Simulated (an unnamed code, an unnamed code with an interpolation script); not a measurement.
# From a coarse GW mesh to bands everywhere: WSe2 (P6_3/mmc)

Wanted: quasiparticle gap and band widths of WSe2 (P6_3/mmc) over the whole zone.

Calculated with the unnamed code; LDA, Wannier functions and G0W0, plane waves, PAW.

The database entry behind the starting cell differs from later determinations by our own check (a about 0.2 % long), so it need not match the best structure at ambient conditions.

**1. The structure**

Symmetry: P6_3/mmc, No. 194, hexagonal system. The conventional cell has a = 3.290 Å, b = 3.290 Å, c = 12.970 Å, α = 90.00°, β = 90.00°, γ = 120.00°. Nearest to W lie 6 Se at 2.53 Å. Se has 3 W at 2.53 Å nearest. Farther neighbours and most contacts between anions are not listed.

The cell and positions come from the Crystallography Open Database and are kept as given unless a step says otherwise. Spin-orbit coupling is left out unless a step names it.

**2. LDA bands**

The cheap functional maps the bands first; the places of the edges decide which points the dearer methods must see.

This step: DFT, LDA, plane waves, PAW; PAW set soft_1.

input.yaml reads:

```yaml
crystal:
  lattice:
    - [3.29, 0.0, 0.0]
    - [-1.645, 2.84922358, 0.0]
    - [0.0, 0.0, 12.97]
  atoms:
    - { symbol: W, position: [0.33333333, 0.66666667, 0.25] }
    - { symbol: W, position: [0.66666667, 0.33333333, 0.75] }
    - { symbol: Se, position: [0.33333333, 0.66666667, 0.621] }
    - { symbol: Se, position: [0.66666667, 0.33333333, 0.121] }
    - { symbol: Se, position: [0.33333333, 0.66666667, 0.879] }
    - { symbol: Se, position: [0.66666667, 0.33333333, 0.379] }
kpoints:
  mp_grid: { grid: [6, 6, 2] }
  band_path:
    path:
      - [[0.0, 0.0, 0.0], [0.5, 0.0, 0.0], [0.33333333, 0.33333333, 0.0], [0.0, 0.0, 0.0], [0.0, 0.0, 0.5], [0.5, 0.0, 0.5], [0.33333333, 0.33333333, 0.5], [0.0, 0.0, 0.5]]
      - [[0.5, 0.0, 0.5], [0.5, 0.0, 0.0]]
      - [[0.33333333, 0.33333333, 0.5], [0.33333333, 0.33333333, 0.0]]
    npoints: 10
hamiltonian:
  xc: lda
  pseudopotentials: { kind: paw, paw: { folder: soft_1 }, xc_functional: pbe }
scf:
  occupations: { method: fermi_dirac, width: 0.02 }
  n_extra_bands: 64
output:
  eigenvalues: true
  fatbands: true
  write_density: true
  write_potential: true
  elf: true
  volumetric_format: npy
```

The run is started by

```
$ dft run input.yaml --threads 3 --pin off --max-ram 92160MiB --backend cuda --events-out ev --progress --plain --runs-dir out --devices 1 --max-vram 13GiB
```

Numbers of over 12 decimals in the logs are rounded to 6 here.

The program printed:

```text
scf.n_extra_bands = 64 over 46 filled bands (N_el = 92.0): the run solves 110 bands
GPUs: using 1 of 1 available (devices: 1).
Engine: dft, x86_64-unknown-linux-gnu
Pseudopotentials: kind: paw
Pseudopotential: W, paw, valence charge 14, recommended cutoff 420 eV (normal), soft_1/W.paw
Pseudopotential: Se, paw, valence charge 16, recommended cutoff 420 eV (normal), soft_1/Se.paw
Functional definition: SPW92
  exchange = slater_x
  correlation = pw_c
device memory: the entry about to start is reckoned to put 5.6 GiB on a device that reports 47.6 GiB free (of which the cap on the GPU budget leaves the run 13.0 GiB)
GPU FFT provider: cuFFT
GPU libraries: cuBLAS 13.8.2, cuFFT 12.4.0, cuSOLVER 12.3.4
Crystal: 6 atoms, lattice volume = 121.580 Å³
Basis set: ecut = 420 eV, 2419 PW (Γ)
Bands: 110, of which v1, the nominal top of the filled ones, is band 46 counted from 1 (45 counted from 0)
Symmetry: 24 space group operations
Space group: P63/mmc (ITA 194), of the structure as read, at distance tolerance 5.0e-5 Å
k-points: 14 of 72
Non-local potential: W, projectors of the file, l = 0: 3, l = 1: 2, l = 2: 2, l = 3: 1
Non-local potential: Se, projectors of the file, l = 0: 2, l = 1: 2, l = 2: 3, l = 3: 1
PAW form: soft (Blöchl's): semilocal exchange-correlation on the pseudo side does not see the compensation charge
PAW frozen core: W, regenerated for the run's functional, and the local potential with it (the file was generated under x = pbe(κ = 0.804, μ = 0.219515), c = pbe(β = 0.066725))
PAW frozen core: Se, regenerated for the run's functional, and the local potential with it (the file was generated under x = pbe(κ = 0.804, μ = 0.219515), c = pbe(β = 0.066725))
PAW one-centre angular grid: W, 590 points (default); XC on 64 Gauss nodes
PAW one-centre angular grid: Se, 590 points (default); XC on 64 Gauss nodes
Initial density: superposition of atomic densities (chi_scale 0.1, normalization cell, long waves kept (reshape's long-wave potential 0.04 eV rms))
Initial wavefunctions: pseudopotential atomic-orbital guess
GPU buffer pool allocated for 51840 grid points (all kernels)
GPU transforms: local potential and band sums: pruned to the plane-wave sphere, on 24×24×90
Functional: x = slater, c = lda
SCF iter   1: F=—  HF=-41799.219344 eV  |F-HF|=—  |Δ(HF+E_count)|=         —  Δρ=3.59e-2  dr2=5.85e0  ethr=3.10e-3  ⟨swp⟩=6.1  Hψ=7296  notcnv=0  defer=296
preconditioner: auto → Resta (q_TF=auto, 2.604 Å⁻¹)  ε∞=1.8  [insulator: Δε(μ)=0.849 eV  Ē_g=22.822 eV  σ=0.020 eV  W_gap=1.00  n_scr=40 (ndim 8)  ℏωp=20.2 eV  f_vac=0.022  D(μ)=0.00/eV (n_scr^D=0)  ε∞_Penn≈1.8]
SCF iter   2: F=—  HF=-41798.790639 eV  |F-HF|=—  |Δ(HF+E_count)|=   4.29e-1  Δρ=3.79e-2  dr2=4.69e0  ethr=3.10e-3  ⟨swp⟩=2.0  Hψ=1886  notcnv=0  defer=785
SCF iter   3: F=—  HF=-41798.098825 eV  |F-HF|=—  |Δ(HF+E_count)|=   6.92e-1  Δρ=1.34e-2  dr2=2.61e-1  ethr=3.10e-3  ⟨swp⟩=2.0  Hψ=1514  notcnv=0  defer=786
SCF iter   4: F=—  HF=-41798.029713 eV  |F-HF|=—  |Δ(HF+E_count)|=   6.91e-2  Δρ=3.23e-3  dr2=7.57e-3  ethr=2.83e-4  ⟨swp⟩=2.0  Hψ=1531  notcnv=0  defer=790
SCF iter   5: F=—  HF=-41798.028289 eV  |F-HF|=—  |Δ(HF+E_count)|=   1.42e-3  Δρ=7.15e-4  dr2=3.03e-4  ethr=8.23e-6  ⟨swp⟩=2.6  Hψ=1446  notcnv=0  defer=790
SCF iter   6: F=—  HF=-41798.028108 eV  |F-HF|=—  |Δ(HF+E_count)|=   1.81e-4  Δρ=2.73e-4  dr2=3.95e-5  ethr=3.29e-7  ⟨swp⟩=2.2  Hψ=1262  notcnv=0  defer=790
SCF iter   7: F=—  HF=-41798.028324 eV  |F-HF|=—  |Δ(HF+E_count)|=   2.16e-4  Δρ=3.43e-5  dr2=1.31e-6  ethr=4.29e-8  ⟨swp⟩=2.4  Hψ=970  notcnv=0  defer=790
SCF iter   8: F=-41798.028324 eV  HF=-41798.028324 eV  |F-HF|=2.08e-8  |Δ(HF+E_count)|=   2.65e-7  Δρ=6.58e-6  dr2=4.19e-8  ethr=1.09e-10  ⟨swp⟩=10.4  Hψ=9698  notcnv=0
SCF 1 converged in 8 iterations: F = -41798.028324 eV  dr2 = 4.19e-8
[...]
device memory: the entry about to start is reckoned to put 4.4 GiB on a device that reports 57.1 GiB free (of which the cap on the GPU budget leaves the run 13.0 GiB)
NSCF: frozen V_eff on 93 k-points
SCF converged after 8 iterations
Free energy (F): -41798.028324 eV
Harris-Foulkes:  -41798.028324 eV  (|F-HF|=2.08e-8)
Internal energy: -41798.028324 eV  (E = F + TS)
E sigma→0 (E₀):  -41798.028324 eV
Fermi energy:    12.682153 eV
--- Per-component energies (eV) ---
  E_band       = -1753.607186
  E_kinetic    = 1291.902593
  E_local      = -12254.194059  (includes V_loc(G=0)·N_el)
  E_nonlocal   = -1439.519970
  E_hartree    = 6293.857213
  E_xc         = -872.393676
  E_vxc        = -827.472303  (∫ρ·V_xc dr)
  E_paw        = -24832.269717  (= ΣΔE_a)
  E_vpaw       = -1112.033444  (= ΣTr[D̂ρ^β])
  E_aug_tail   = -0.001191  (compensation charges beyond the density's cutoff)
  E_ewald      = -9994.845455
  E_core_change = 9.435938  (= ΣΔE_core)
  E_smearing   = -0.000000  (= −TS)
  E_closure    = 0.000000  (closes the sum)
  Σ components = -41798.028324   (vs F -41798.028324, Δ=0.00e0)
--- Band table (eV; the first three rows and the last of 14) ---
  k-point 0: bands = [... 42 lower, 10.7414, 11.1127, 11.2145, 12.2391, 14.8667, 14.8667, 14.9178, 14.9178, ... 60 higher]
  k-point 1: bands = [... 42 lower, 10.7140, 10.7140, 12.0290, 12.0290, 14.8726, 14.8726, 14.8726, 14.8726, ... 60 higher]
  k-point 2: bands = [... 42 lower, 10.4155, 11.1428, 11.2307, 11.5688, 13.8427, 14.3751, 14.4868, 14.5503, ... 60 higher]
  k-point 13: bands = [... 42 lower, 9.5278, 9.5278, 11.8858, 11.8858, 13.5401, 13.5401, 14.6160, 14.6160, ... 60 higher]
```

Wall time 12 s (1 × NVIDIA H100 80GB HBM3 (shared by 6 runs) with 3 threads of AMD EPYC 7R13 (Zen 3), shared host); peak memory 1 GiB.

The column dr2 measures how far the density is from self-consistency, as an energy; F and HF (Harris–Foulkes) agree once it is small.

Numbers from this step:

* filled bands: 46
* gap: 0.9220 eV
* valence top at: Γ
* conduction bottom at: k = (0.167, 0.167, 0.000)
* least direct gap: 1.510 eV

The gap is indirect, with the least direct gap 0.59 eV higher.

Valence density in the ac plane at fractional y = 0.333, with atoms of W and Se within 0.2 Å of it. It is the smooth field of the valence electrons, not physical close to the nuclei.

Values in e/Å³, 24 rows by 14 columns, each cell a mean:
```
 0  0  0  0  0  0  0  0  0  0  0  0  0  0
 0  0  0  0  0  0  0  0  0  0  0  0  0  0
 0  0  1  1  0  0  0  0  0  0  0  0  0  0
 0  0  0  0  0  0  0  0  0  0  0  0  0  0
 0  0  0  0  0  0  1  1  2  3  2  2  1  1
 0  0  0  0  0  1  2  4  5  5  5  5  3  1
 0  0  0  0  0  1  1  3  5  5  5  4  2  1
 0  0  0  0  0  0  0  1  1  1  1  1  1  0
 0  0  1  1  0  0  0  0  0  0  0  0  0  0
 0  0  0  0  0  0  0  0  0  0  0  0  0  0
 0  0  0  0  0  0  0  0  0  0  0  0  0  0
 0  0  0  0  0  0  0  0  0  0  0  0  0  0
 0  0  0  0  0  0  0  0  0  0  0  0  0  0
 0  0  0  0  0  0  1  1  2  3  2  1  1  0
 0  0  0  0  0  1  1  4 17 38 29  9  2  1
 0  0  0  0  0  1  1  2  7 14 11  4  1  1
 0  0  0  0  0  0  0  1  1  1  1  1  1  0
 0  1  1  1  1  0  0  0  0  0  0  0  0  0
 0  1  1  1  0  0  0  0  0  0  0  0  0  0
 0  0  0  0  0  0  1  1  1  2  1  1  1  0
 0  0  0  0  0  1  1  3 14 31 23  8  2  1
 0  0  0  0  0  0  1  3 10 21 16  6  1  1
 0  0  0  0  0  0  0  1  1  1  1  1  0  0
 0  0  0  0  0  0  0  0  0  0  0  0  0  0
```
Columns run along a (3.3 Å), rows up along c (13.0 Å). Atoms in or near the plane, at fractional coordinates: W at (0.67, 0.75), Se at (0.67, 0.12), Se at (0.67, 0.38).

ELF in the ac plane at fractional y = 0.333, with atoms of W and Se within 0.2 Å of it. It is the smooth field of the valence electrons, not physical close to the nuclei.

Ten even steps from '_' (0.03) to '@' (0.86), each cell a mean:
```
::--======--..__________________..
**##%%%%%%##++==::..________..::==
##%%%%%%%%####**==::......::--==**
############**++==--::::::::--==**
--==++++++==--::--++******++==--::
::::------::::==####++----**##**--
::--====--::::--**##**++++####++--
++********++==--::--======----::--
##############**==--::::::::--++**
##%%%%%%%%##**++--::........::==**
++**######**==::..____________..--
__....::....______..........______
::________..::==**%%%%@@@@%%##**==
**--____..==##@@@@@@@@@@@@@@@@@@%%
##==::..--**%%%%%%**--..::==##%%%%
##==::::--++##%%%%##==----++##%%%%
--::......::==++**##********##**++
::::------::::::::::::::::::::::::
::::::::::::::----============--::
++--....::--++########****########
##++::::--**%%%%%%**--....--**%%%%
##==....::++%%@@%%##++====**%%@@%%
++::______--**%%@@@@@@@@@@@@@@@@##
____________..::==++**##****++--..
```
Columns run along a (3.3 Å), rows up along c (13.0 Å). Atoms in or near the plane, at fractional coordinates: W at (0.67, 0.75), Se at (0.67, 0.12), Se at (0.67, 0.38).

**3. Wannier functions (Se:4p W:5d) on 12×12×4**

Localised functions give a small Hamiltonian that interpolates between mesh points at no cost.

This step: maximally localised Wannier functions, LDA, plane waves, PAW; PAW set soft_1.

input.yaml, the sections that differ from step 2:

```yaml
kpoints:
  mp_grid: { grid: [6, 6, 2] }
scf:
  occupations: { method: fixed }
  n_extra_bands: 64
output:
  wannier:
    kmesh: [12, 12, 4]
    projections: [{ species: Se, l: p, shell: 4 }, { species: W, l: d, shell: 5 }]
    minimise: true
    write_hr: true
    seedname: w
    conv_tol: 1.0e-06
    max_iter: 20000
    stability_check: false
    disentanglement:
      window: [4.96, 18.08]
      frozen_window: [4.96, 14.96]
      conv_tol: 1.0e-08
# crystal, hamiltonian: as in step 2
```

The program printed:

```text
[...]
GPUs: using 1 of 1 available (devices: 1).
[...]
GPU FFT provider: cuFFT
GPU libraries: cuBLAS 13.8.2, cuFFT 12.4.0, cuSOLVER 12.3.4
Crystal: 6 atoms, lattice volume = 121.580 Å³
Basis set: ecut = 420 eV, 2419 PW (Γ)
Bands: 110, of which v1, the nominal top of the filled ones, is band 46 counted from 1 (45 counted from 0)
Symmetry: 24 space group operations
[...]
k-points: 14 of 72
[...]
GPU buffer pool allocated for 51840 grid points (all kernels)
[...]
SCF iter   1: F=—  HF=-41799.219369 eV  |F-HF|=—  |Δ(HF+E_count)|=         —  Δρ=3.59e-2  dr2=5.86e0  ethr=3.10e-3  ⟨swp⟩=4.1  Hψ=5300  notcnv=0  defer=795
[...]
SCF iter   8: F=-41798.028324 eV  HF=-41798.028324 eV  |F-HF|=1.92e-8  |Δ(HF+E_count)|=   2.26e-7  Δρ=6.59e-6  dr2=4.17e-8  ethr=1.09e-10  ⟨swp⟩=11.9  Hψ=10741  notcnv=0
SCF 1 converged in 8 iterations: F = -41798.028324 eV  dr2 = 4.17e-8
[...]
NSCF: frozen V_eff on 14 k-points
the band table was solved once the SCF had ended and its energy, with any forces and stress, was formed, with the checks that follow a solve (5616 applications of the Hamiltonian). They found nothing against the state; the energy, forces and stress were not computed again (output.eigenvalues in the input reference)
[...]
the Wannier pass solved 61 of the 576 points of its mesh, and has the states at the others by symmetry: states obtained by the crystal's operations at points that were solved too leave a residual of 3.83e-13 eV (read by the count's bands and the next), within 6.67e-6 eV
SCF converged after 8 iterations
Free energy (F): -41798.028324 eV
[...]
Internal energy: -41798.028324 eV  (E = F + TS)
E sigma→0 (E₀):  -41798.028324 eV
Fermi energy:    12.239090 eV
[...]
--- Band table (eV; the first three rows and the last of 14) ---
  k-point 0: bands = [... 42 lower, 10.7414, 11.1127, 11.2145, 12.2391, 14.8667, 14.8667, 14.9178, 14.9178, ... 60 higher]
  k-point 1: bands = [... 42 lower, 10.7140, 10.7140, 12.0290, 12.0290, 14.8726, 14.8726, 14.8726, 14.8726, ... 60 higher]
  k-point 2: bands = [... 42 lower, 10.4155, 11.1428, 11.2307, 11.5688, 13.8427, 14.3751, 14.4869, 14.5503, ... 60 higher]
  k-point 13: bands = [... 42 lower, 9.5278, 9.5278, 11.8858, 11.8858, 13.5401, 13.5401, 14.6160, 14.6160, ... 60 higher]
Wannier search: line search 1 of at most 20000: gauge-dependent spread (as the search counts it) 4.1714898 Å², largest recent change 2.4e-1 Å² against conv_tol 1.0e-6 Å², 0 stops escaped
[...]
```

It took 75 s on 1 × NVIDIA H100 80GB HBM3 (shared by 6 runs) with 3 threads; peak memory 2 GiB; 77 s of CPU time.

Numbers from this step:

| Property | Result |
| --- | --- |
| gauge-invariant spread | 46.07 Å² |
| diagonal spread | 0.1100 Å² |
| off-diagonal spread | 3.475 Å² |
| total spread | 49.65 Å² |
| least projectability | 0.5153 |
| localisation steps | 2762 |
| disentanglement steps | 33 |
| r.m.s. interpolation error | 7.45e-4 eV |
| r.m.s. error near the gap | 0.001037 eV |

Near the gap the model misses directly solved bands by 1.0 meV r.m.s. and by 9 meV at most in the window tested. This tests the starting bands, not the corrections carried with them.

Wannier functions, by row:

| function | x (Å) | y (Å) | z (Å) | spread (Å²) | nearest atom | distance (Å) |
| --- | --- | --- | --- | --- | --- | --- |
| 1 | 0 | 1.886 | 7.993 | 2.44 | Se3 | 0.063 |
| 2 | 0 | 1.872 | 8.109 | 2.2 | Se3 | 0.061 |
| 3 | 0 | 1.939 | 8.108 | 2.204 | Se3 | 0.067 |
| 4 | 1.645 | 0.963 | 1.508 | 2.44 | Se4 | 0.063 |
| 5 | 1.645 | 0.977 | 1.624 | 2.2 | Se4 | 0.061 |
| 6 | 1.645 | 0.91 | 1.623 | 2.204 | Se4 | 0.067 |
| 7 | 0 | 1.886 | 11.46 | 2.44 | Se5 | 0.063 |
| 8 | 0 | 1.872 | 11.35 | 2.2 | Se5 | 0.061 |
| 9 | 0 | 1.939 | 11.35 | 2.204 | Se5 | 0.067 |
| 10 | 1.645 | 0.963 | 4.977 | 2.44 | Se6 | 0.063 |
| 11 | 1.645 | 0.977 | 4.861 | 2.2 | Se6 | 0.061 |
| 12 | 1.645 | 0.91 | 4.862 | 2.204 | Se6 | 0.067 |
| 13 | 0 | 1.913 | 3.242 | 1.975 | W1 | 0.013 |
| 14 | 0 | 1.855 | 3.242 | 2.428 | W1 | 0.044 |
| 15 | 0 | 1.944 | 3.243 | 2.426 | W1 | 0.045 |
| 16 | 0 | 1.743 | 3.242 | 2.144 | W1 | 0.156 |
| 17 | 0 | 2.039 | 3.243 | 2.165 | W1 | 0.14 |
| 18 | 1.645 | 0.936 | 9.728 | 1.975 | W2 | 0.013 |
| 19 | 1.645 | 0.994 | 9.728 | 2.428 | W2 | 0.044 |
| 20 | 1.645 | 0.905 | 9.728 | 2.426 | W2 | 0.045 |
| 21 | 1.645 | 1.106 | 9.728 | 2.144 | W2 | 0.156 |
| 22 | 1.645 | 0.81 | 9.727 | 2.165 | W2 | 0.14 |

Frozen up to 2.72 eV; above it the model need not follow the bands. Electronic bands along the path, in eV, zero at the valence-band top:

| point | band 43 | band 44 | band 45 | band 46 | band 47 | band 48 | band 49 | band 50 |
| --- | --- | --- | --- | --- | --- | --- | --- | --- |
| Γ | -1.50 | -1.13 | -1.02 | 0.00 | 2.63 | 2.63 | 2.68 | 2.68 |
| halfway | -1.84 | -1.48 | -1.35 | -1.22 | 1.27 | 1.97 | 2.22 | 2.23 |
| M | -1.40 | -1.33 | -1.25 | -1.08 | 2.09 | 2.13 | 2.26 | 2.62 |
| halfway | -2.63 | -2.23 | -0.86 | -0.57 | 1.81 | 1.93 | 2.48 | 2.59 |
| K | -2.52 | -2.52 | -0.46 | -0.21 | 1.30 | 1.30 | 1.83 | 3.05 |
| halfway | -1.66 | -1.45 | -1.14 | -1.10 | 0.92 | 1.84 | 1.98 | 2.00 |
| Γ | -1.50 | -1.13 | -1.02 | 0.00 | 2.63 | 2.63 | 2.68 | 2.68 |
| halfway | -1.51 | -1.51 | -0.54 | -0.05 | 2.63 | 2.63 | 2.65 | 2.65 |
| A | -1.53 | -1.53 | -0.21 | -0.21 | 2.63 | 2.63 | 2.63 | 2.63 |
| halfway | -1.88 | -1.88 | -1.23 | -1.23 | 1.68 | 1.68 | 2.09 | 2.09 |
| L | -1.31 | -1.31 | -1.21 | -1.21 | 2.11 | 2.11 | 2.47 | 2.47 |
| halfway | -2.52 | -2.52 | -0.70 | -0.70 | 1.88 | 1.88 | 2.60 | 2.60 |
| H | -2.71 | -2.71 | -0.35 | -0.35 | 1.30 | 1.30 | 2.38 | 2.38 |
| halfway | -1.63 | -1.63 | -1.12 | -1.12 | 1.32 | 1.32 | 2.11 | 2.11 |
| A | -1.53 | -1.53 | -0.21 | -0.21 | 2.63 | 2.63 | 2.63 | 2.63 |
| jump to L | -1.31 | -1.31 | -1.21 | -1.21 | 2.11 | 2.11 | 2.47 | 2.47 |
| halfway | -1.37 | -1.29 | -1.27 | -1.12 | 2.10 | 2.13 | 2.33 | 2.58 |
| M | -1.40 | -1.33 | -1.25 | -1.08 | 2.09 | 2.13 | 2.26 | 2.62 |
| jump to H | -2.71 | -2.71 | -0.35 | -0.35 | 1.30 | 1.30 | 2.38 | 2.38 |
| halfway | -2.61 | -2.61 | -0.43 | -0.26 | 1.30 | 1.30 | 1.98 | 2.85 |
| K | -2.52 | -2.52 | -0.46 | -0.21 | 1.30 | 1.30 | 1.83 | 3.05 |

The same for Kohn-Sham, solved directly:

| point | band 43 | band 44 | band 45 | band 46 | band 47 | band 48 | band 49 | band 50 |
| --- | --- | --- | --- | --- | --- | --- | --- | --- |
| Γ | -1.50 | -1.13 | -1.02 | 0.00 | 2.63 | 2.63 | 2.68 | 2.68 |
| M | -1.40 | -1.33 | -1.25 | -1.08 | 2.09 | 2.13 | 2.26 | 2.62 |
| K | -2.52 | -2.52 | -0.46 | -0.21 | 1.30 | 1.30 | 1.83 | 3.04 |
| Γ | -1.50 | -1.13 | -1.02 | 0.00 | 2.63 | 2.63 | 2.68 | 2.68 |
| A | -1.53 | -1.53 | -0.21 | -0.21 | 2.63 | 2.63 | 2.63 | 2.63 |
| L | -1.31 | -1.31 | -1.21 | -1.21 | 2.11 | 2.11 | 2.47 | 2.47 |
| H | -2.71 | -2.71 | -0.35 | -0.35 | 1.30 | 1.30 | 2.38 | 2.38 |
| A | -1.53 | -1.53 | -0.21 | -0.21 | 2.63 | 2.63 | 2.63 | 2.63 |
| L | -1.31 | -1.31 | -1.21 | -1.21 | 2.11 | 2.11 | 2.47 | 2.47 |
| M | -1.40 | -1.33 | -1.25 | -1.08 | 2.09 | 2.13 | 2.26 | 2.62 |
| H | -2.71 | -2.71 | -0.35 | -0.35 | 1.30 | 1.30 | 2.38 | 2.38 |
| K | -2.52 | -2.52 | -0.46 | -0.21 | 1.30 | 1.30 | 1.83 | 3.04 |

(Continued in part 2 of 2.)

[Paths, hosts, dates, memory and timing lines, banners, echoed tables and standing remarks are left out of the program output.]

[Logs are printed without paths, hosts, clocks, repeated set-up lines and the standing remarks that a program may print on its own settings, such as how far it seeks lower states.]

[Runs of the session that timed out or met a known fault of the program may be left out.]

[Hosts, paths, dates, database ids (printed as entryN), source tags and the programs' standing remarks are cut or masked in the printed files.]
